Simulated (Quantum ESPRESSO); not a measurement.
# GaBAs2 (invented, CuAu-ordered zincblende type): band edges, effective masses and transport, part 2 of 7

Aim: where do the bands of GaBAs2 (invented, CuAu-ordered zincblende type) have their extrema, how heavy are electrons and holes, and what Seebeck coefficient follows?

Quantum ESPRESSO 7.5; DFT PBE, scalar-relativistic, plane waves, SSSP efficiency pseudopotentials.

So far, gap on the ground-state mesh (eV): step 2 (a first look on a coarse mesh) 0.857.

## (3) Relaxing the structure

Band edges move by tens of meV for each per cent of volume, so cell and ions are relaxed before anything is read from the bands.

Contents of relax.in:

```
&CONTROL
  calculation   = 'vc-relax'
  prefix        = 'x'
  outdir        = './tmp'
  pseudo_dir    = './pseudo'
  tprnfor       = .true.
  tstress       = .true.
  forc_conv_thr = 2.0d-05
  etot_conv_thr = 1.0d-07
  nstep         = 40
/
&SYSTEM
  ibrav       = 0
  nat         = 4
  ntyp        = 3
  ecutwfc     = 60.0
  ecutrho     = 480.0
  occupations = 'fixed'
  nbnd        = 15
/
&ELECTRONS
  conv_thr         = 1.0d-11
  mixing_beta      = 0.7
  electron_maxstep = 100
/
&IONS
/
&CELL
  press_conv_thr = 0.1
/
ATOMIC_SPECIES
 B      10.8100  B.upf
 Ga     69.7230  Ga.upf
 As     74.9216  As.upf
CELL_PARAMETERS angstrom
     3.674230000    0.000000000    0.000000000
     0.000000000    3.674230000    0.000000000
     0.000000000    0.000000000    5.196150000
ATOMIC_POSITIONS crystal
 B      0.000000000   0.000000000   0.000000000
 Ga     0.500000000   0.500000000   0.500000000
 As     0.000000000   0.500000000   0.250000000
 As     0.500000000   0.000000000   0.750000000
K_POINTS automatic
 6 6 6 0 0 0
```

Run with:

```sh
> OMP_NUM_THREADS=1 mpirun -n 4 pw.x -nk 4 -in relax.in > relax.out
```

Output:

```text
[banner, memory and clock lines left out]
Program PWSCF v.7.5

     file Ga.upf: wavefunction(s)  4S renormalized
     Message from routine setup:
     using ibrav=0 with symmetry is DISCOURAGED, use correct ibrav instead

     G-vector sticks info

     bravais-lattice index     =            0
     lattice parameter (alat)  =       6.9433  a.u.
     unit-cell volume          =     473.3811 (a.u.)^3
     number of atoms/cell      =            4
     number of atomic types    =            3
     number of electrons       =        26.00
     number of Kohn-Sham states=           15
     kinetic-energy cutoff     =      60.0000  Ry
     charge density cutoff     =     480.0000  Ry
     scf convergence threshold =      1.0E-11
     mixing beta               =       0.7000
     number of iterations used =            8  plain     mixing
     energy convergence thresh.=      1.0E-07
     force convergence thresh. =      2.0E-05
     press convergence thresh. =      1.0E-01
     Exchange-correlation= PBE
                           (   1   4   3   4   0   0   0)
     nstep                     =           40

     celldm(1)=   6.943288  celldm(2)=   0.000000  celldm(3)=   0.000000
     celldm(4)=   0.000000  celldm(5)=   0.000000  celldm(6)=   0.000000

     crystal axes: (cart. coord. in units of alat)
               a(1) = (   1.000000   0.000000   0.000000 )
               a(2) = (   0.000000   1.000000   0.000000 )
               a(3) = (   0.000000   0.000000   1.414215 )

     reciprocal axes: (cart. coord. in units 2 pi/alat)
               b(1) = (  1.000000  0.000000  0.000000 )
               b(2) = (  0.000000  1.000000  0.000000 )
               b(3) = (  0.000000  0.000000  0.707106 )

     PseudoPot. # 1 for B  read from file:
     ./pseudo/B.upf
     Pseudo is Ultrasoft + core correction, Zval =  3.0
     Using radial grid of  781 points,  4 beta functions with:
                l(1) =   0
                l(2) =   0
                l(3) =   1
                l(4) =   1
     Q(r) pseudized with  8 coefficients,  rinner =    1.100   1.100   1.100

     PseudoPot. # 2 for Ga read from file:
     ./pseudo/Ga.upf
     Pseudo is Projector augmented-wave + core cor, Zval = 13.0
     Shape of augmentation charge: PSQ
     Using radial grid of 1205 points,  6 beta functions with:
                l(1) =   0
                l(2) =   0
                l(3) =   1
                l(4) =   1
                l(5) =   2
                l(6) =   2
     Q(r) pseudized with 0 coefficients

     PseudoPot. # 3 for As read from file:
     ./pseudo/As.upf
     Pseudo is Ultrasoft + core correction, Zval =  5.0
     Using radial grid of 1209 points,  4 beta functions with:
                l(1) =   0
                l(2) =   0
                l(3) =   1
                l(4) =   1
     Q(r) pseudized with 0 coefficients

     atomic species   valence    mass     pseudopotential
     B                 3.00    10.81000     B ( 1.00)
     Ga               13.00    69.72300     Ga( 1.00)
     As                5.00    74.92160     As( 1.00)

      8 Sym. Ops. (no inversion) found

   Cartesian axes

     site n.     atom                  positions (alat units)
         1        B      tau(   1) = (   0.0000000   0.0000000   0.0000000  )
         2        Ga     tau(   2) = (   0.5000000   0.5000000   0.7071073  )
         3        As     tau(   3) = (   0.0000000   0.5000000   0.3535537  )
         4        As     tau(   4) = (   0.5000000   0.0000000   1.0606610  )

     number of k points=    40
                       cart. coord. in units 2pi/alat
        k(    1) = (   0.0000000   0.0000000   0.0000000), wk =   0.0092593
        k(    2) = (   0.0000000   0.0000000   0.1178510), wk =   0.0185185
        k(    3) = (   0.0000000   0.0000000   0.2357021), wk =   0.0185185
        k(    4) = (   0.0000000   0.0000000  -0.3535531), wk =   0.0092593
        k(    5) = (   0.0000000   0.1666667   0.0000000), wk =   0.0370370
        k(    6) = (   0.0000000   0.1666667   0.1178510), wk =   0.0740741
        k(    7) = (   0.0000000   0.1666667   0.2357021), wk =   0.0740741
        k(    8) = (   0.0000000   0.1666667  -0.3535531), wk =   0.0370370
        k(    9) = (   0.0000000   0.3333333   0.0000000), wk =   0.0370370
        k(   10) = (   0.0000000   0.3333333   0.1178510), wk =   0.0740741
        k(   11) = (   0.0000000   0.3333333   0.2357021), wk =   0.0740741
        k(   12) = (   0.0000000   0.3333333  -0.3535531), wk =   0.0370370
        k(   13) = (   0.0000000  -0.5000000   0.0000000), wk =   0.0185185
        k(   14) = (   0.0000000  -0.5000000   0.1178510), wk =   0.0370370
        k(   15) = (   0.0000000  -0.5000000   0.2357021), wk =   0.0370370
        k(   16) = (   0.0000000  -0.5000000  -0.3535531), wk =   0.0185185
[...]
Dense  grid:    84153 G-vectors     FFT dimensions: (  50,  50,  72)

     Smooth grid:    29757 G-vectors     FFT dimensions: (  36,  36,  50)

     Initial potential from superposition of free atoms

     starting charge      25.9963, renormalised to      26.0000
     Starting wfcs are   21 randomized atomic wfcs
     Checking if some PAW data can be deallocated...

     per-process dynamical memory:    72.5 Mb

     Self-consistent Calculation

     iteration #  1     ecut=    60.00 Ry     beta= 0.70
     Davidson diagonalization with overlap
     ethr =  1.00E-02,  avg # of iterations =  2.1

     Threshold (ethr) on eigenvalues was too large:
     Diagonalizing with lowered threshold

     Davidson diagonalization with overlap
     ethr =  3.87E-04,  avg # of iterations =  5.8

     total energy              =    -320.61882019 Ry
     estimated scf accuracy    <       0.10706139 Ry

     iteration #  2     ecut=    60.00 Ry     beta= 0.70
     Davidson diagonalization with overlap
     ethr =  4.12E-04,  avg # of iterations =  4.5

     total energy              =    -320.62714791 Ry
     estimated scf accuracy    <       0.06222107 Ry

     iteration #  3     ecut=    60.00 Ry     beta= 0.70
     Davidson diagonalization with overlap
     ethr =  2.39E-04,  avg # of iterations =  3.1

     total energy              =    -320.64541805 Ry
     estimated scf accuracy    <       0.00722638 Ry

     iteration #  4     ecut=    60.00 Ry     beta= 0.70
     Davidson diagonalization with overlap
     ethr =  2.78E-05,  avg # of iterations =  6.3

     total energy              =    -320.64907087 Ry
     estimated scf accuracy    <       0.00114124 Ry

     iteration #  5     ecut=    60.00 Ry     beta= 0.70
     Davidson diagonalization with overlap
     ethr =  4.39E-06,  avg # of iterations =  6.8
[...]
starting charge      25.9963, renormalised to      26.0000
     Starting wfcs are   21 randomized atomic wfcs
     Checking if some PAW data can be deallocated...

     per-process dynamical memory:    74.3 Mb

     Self-consistent Calculation

[...]
c_bands:  1 eigenvalues not converged
     c_bands:  2 eigenvalues not converged
     c_bands:  1 eigenvalues not converged
     c_bands:  1 eigenvalues not converged
[...]
total energy              =    -320.71428028 Ry
[...]
iteration # 22     ecut=    60.00 Ry     beta= 0.70
     Davidson diagonalization with overlap
     ethr =  1.00E-13,  avg # of iterations =  4.2

     total energy              =    -320.71428028 Ry
     estimated scf accuracy    <          1.1E-10 Ry

     iteration # 23     ecut=    60.00 Ry     beta= 0.70
     Davidson diagonalization with overlap
     ethr =  1.00E-13,  avg # of iterations =  4.0

     total energy              =    -320.71428028 Ry
     estimated scf accuracy    <          2.0E-11 Ry

     iteration # 24     ecut=    60.00 Ry     beta= 0.70
     Davidson diagonalization with overlap
     ethr =  1.00E-13,  avg # of iterations =  1.0

     total energy              =    -320.71428028 Ry
     estimated scf accuracy    <          3.6E-11 Ry

     iteration # 25     ecut=    60.00 Ry     beta= 0.70
     Davidson diagonalization with overlap
     ethr =  1.00E-13,  avg # of iterations =  1.0

     total energy              =    -320.71428028 Ry
     estimated scf accuracy    <          2.3E-11 Ry

     iteration # 26     ecut=    60.00 Ry     beta= 0.70
     Davidson diagonalization with overlap
     ethr =  1.00E-13,  avg # of iterations =  2.8

     total energy              =    -320.71428028 Ry
     estimated scf accuracy    <          8.8E-13 Ry

     iteration # 27     ecut=    60.00 Ry     beta= 0.70
     Davidson diagonalization with overlap
     ethr =  1.00E-13,  avg # of iterations =  3.5

     total energy              =    -320.71428028 Ry
     estimated scf accuracy    <          2.5E-12 Ry

     iteration # 28     ecut=    60.00 Ry     beta= 0.70
     Davidson diagonalization with overlap
     ethr =  1.00E-13,  avg # of iterations =  1.0

     total energy              =    -320.71428028 Ry
     estimated scf accuracy    <          9.2E-13 Ry

     iteration # 29     ecut=    60.00 Ry     beta= 0.70
     Davidson diagonalization with overlap
     ethr =  1.00E-13,  avg # of iterations =  1.0

     End of self-consistent calculation

[...]
k = 0.0000 0.0000-0.3392 (  3906 PWs)   bands (ev):

[...]
k =-0.0000 0.1658 0.0000 (  3927 PWs)   bands (ev):

[...]
k =-0.0000 0.1658 0.1131 (  3916 PWs)   bands (ev):

[...]
k =-0.0000 0.1658 0.2261 (  3918 PWs)   bands (ev):

[...]
k =-0.0000 0.1658-0.3392 (  3918 PWs)   bands (ev):

[...]
k =-0.0000 0.3316 0.0000 (  3919 PWs)   bands (ev):

[...]
k =-0.0000 0.3316 0.1131 (  3911 PWs)   bands (ev):

[...]
k =-0.0000 0.3316 0.2261 (  3908 PWs)   bands (ev):

[...]
k =-0.0000 0.3316-0.3392 (  3910 PWs)   bands (ev):

[...]
k = 0.0000-0.4973 0.1131 (  3922 PWs)   bands (ev):

[...]
k = 0.0000-0.4973 0.2261 (  3914 PWs)   bands (ev):

[...]
k = 0.0000-0.4973-0.3392 (  3920 PWs)   bands (ev):

[...]
k = 0.1658 0.1658 0.1131 (  3930 PWs)   bands (ev):

[...]
k = 0.1658 0.1658 0.2261 (  3912 PWs)   bands (ev):

[...]
k = 0.1658 0.1658-0.3392 (  3898 PWs)   bands (ev):

[...]
k = 0.1658 0.3316 0.0000 (  3900 PWs)   bands (ev):

[...]
k = 0.1658 0.3316 0.1131 (  3915 PWs)   bands (ev):

[...]
k = 0.1658 0.3316 0.2261 (  3913 PWs)   bands (ev):

[...]
k = 0.1658 0.3316-0.3392 (  3912 PWs)   bands (ev):

[...]
k = 0.1658-0.4973 0.0000 (  3920 PWs)   bands (ev):

[...]
k = 0.1658-0.4973 0.1131 (  3910 PWs)   bands (ev):

[...]
k = 0.1658-0.4973 0.2261 (  3916 PWs)   bands (ev):

[...]
k = 0.1658-0.4973-0.3392 (  3948 PWs)   bands (ev):

[...]
k = 0.3316 0.3316 0.0000 (  3900 PWs)   bands (ev):

[...]
k = 0.3316 0.3316 0.1131 (  3911 PWs)   bands (ev):

[...]
k = 0.3316 0.3316 0.2261 (  3902 PWs)   bands (ev):

[...]
k = 0.3316 0.3316-0.3392 (  3904 PWs)   bands (ev):

[...]
k = 0.3316-0.4973 0.0000 (  3908 PWs)   bands (ev):

    -7.5310  -7.5139  -7.4287  -7.4188  -7.3727  -3.7291  -3.6470  -0.0574
     0.9329   3.4755   3.5642   4.0011   4.6369   8.8703   8.9249

          k = 0.3316-0.4973 0.1131 (  3902 PWs)   bands (ev):

    -7.5330  -7.5151  -7.4285  -7.4189  -7.3718  -3.7003  -3.6178  -0.0877
     0.8777   3.1329   3.3558   4.2514   4.7179   8.7559   8.9963

          k = 0.3316-0.4973 0.2261 (  3898 PWs)   bands (ev):

    -7.5369  -7.5176  -7.4280  -7.4190  -7.3701  -3.6405  -3.5570  -0.1581
     0.7394   2.7922   3.2208   4.3640   4.5017   9.5858   9.7436

          k = 0.3316-0.4973-0.3392 (  3888 PWs)   bands (ev):

    -7.5388  -7.5188  -7.4278  -7.4190  -7.3692  -3.6092  -3.5251  -0.1982
     0.6586   2.6807   3.2559   4.2817   4.3500  10.8017  10.9820

          k =-0.4973-0.4973 0.0000 (  3880 PWs)   bands (ev):

    -7.5264  -7.5264  -7.4349  -7.4072  -7.3696  -3.2921  -3.2921  -0.7205
     0.4451   3.6356   4.0012   4.0012   4.5061   8.0822   8.6286

          k =-0.4973-0.4973 0.1131 (  3896 PWs)   bands (ev):

    -7.5280  -7.5280  -7.4347  -7.4072  -7.3689  -3.2725  -3.2725  -0.6952
     0.5366   3.4897   3.7867   3.7867   4.0333   8.8534   9.1820

          k =-0.4973-0.4973 0.2261 (  3904 PWs)   bands (ev):

    -7.5310  -7.5310  -7.4341  -7.4073  -7.3675  -3.2324  -3.2324  -0.6421
     0.7636   3.2222   3.2705   3.4257   3.4257  10.5490  10.5490

          k =-0.4973-0.4973-0.3392 (  3872 PWs)   bands (ev):

    -7.5325  -7.5325  -7.4338  -7.4073  -7.3668  -3.2119  -3.2119  -0.6142
     0.9151   2.9094   3.0977   3.2682   3.2682  11.9934  11.9934

     highest occupied, lowest unoccupied level (ev):     7.6575    8.0822

!    total energy              =    -320.71428028 Ry
     estimated scf accuracy    <          4.2E-13 Ry

     The total energy is the sum of the following terms:
     one-electron contribution =    -121.72307518 Ry
     hartree contribution      =      80.61379067 Ry
     xc contribution           =     -59.52486658 Ry
     ewald contribution        =    -108.81798249 Ry
     one-center paw contrib.   =    -111.26214670 Ry

     convergence has been achieved in  29 iterations

     Forces acting on atoms (cartesian axes, Ry/au):

     atom    1 type  1   force =     0.00000000    0.00000000    0.00000000
     atom    2 type  2   force =     0.00000000    0.00000000    0.00000000
     atom    3 type  3   force =     0.00000000    0.00000000    0.00004020
     atom    4 type  3   force =     0.00000000    0.00000000   -0.00004020

     Total force =     0.000057     Total SCF correction =     0.000000

     Computing stress (Cartesian axis) and pressure

          total   stress  (Ry/bohr**3)                   (kbar)     P=       -0.43
  -0.00000237   0.00000000   0.00000000           -0.35        0.00        0.00
   0.00000000  -0.00000237   0.00000000            0.00       -0.35        0.00
   0.00000000   0.00000000  -0.00000393            0.00        0.00       -0.58

     XML data file, charge density, pseudopotentials, collected wavefunctions
```

Wall time 5.5 min (4 MPI ranks of Arm Neoverse V1, shared host); peak memory 0.19 GiB.

The steps of the relaxation:

| step | energy less that of the first step (eV) | largest force (eV/Å) | volume (Å³) |
| --- | --- | --- | --- |
| 1 | 0.0000 | 4.0277 | 70.15 |
| 2 | -0.6188 | 2.0603 | 73.56 |
| 3 | -0.8411 | 0.4768 | 75.17 |
| 4 | -0.8621 | 0.0387 | 74.94 |
| 5 | -0.8690 | 0.0990 | 74.41 |
| 6 | -0.8734 | 0.1064 | 73.79 |
| 7 | -0.8747 | 0.0409 | 73.63 |
| 8 | -0.8751 | 0.0035 | 73.71 |
| 9 | -0.8753 | 0.0108 | 73.83 |
| 10 | -0.8753 | 0.0033 | 73.89 |
| 11 | -0.8753 | 0.0003 | 73.89 |
| 12 | -0.8781 | 0.0010 | 73.89 |

| conventional cell, symmetrised | before | after | change |
| --- | --- | --- | --- |
| a (Å) | 3.674 | 3.694 | +0.5 % |
| b (Å) | 3.674 | 3.694 | +0.5 % |
| c (Å) | 5.196 | 5.416 | +4.2 % |
| volume (Å³/atom) | 17.54 | 18.47 | +5.3 % |

The atoms that moved most (Å, as changes of fractional coordinates times the final cell):

| atom | dx | dy | dz | length |
| --- | --- | --- | --- | --- |
| As4 | 0.000 | 0.000 | 0.205 | 0.205 |
| As3 | 0.000 | 0.000 | -0.205 | 0.205 |

Numbers from this step:

* free energy: -4363.5401 eV
* energy per atom: -1090.8850 eV
* volume per atom: 18.47 Å³
* pressure: -0.04267 GPa
* gap on the ground-state mesh: 0.4247 eV

The relaxation ends with a largest force of 0.0010 eV/Å.

(Continued in part 3 of 7.)

[Launcher and loader lines and one remark on files are left out of these logs.]

[Logs are printed without paths, hosts, clocks, repeated set-up lines and the standing remarks that a program may print on its own settings, such as how far it seeks lower states.]

[Hosts, paths, dates, database ids (printed as entryN), source tags and the programs' standing remarks are cut or masked in the printed files.]
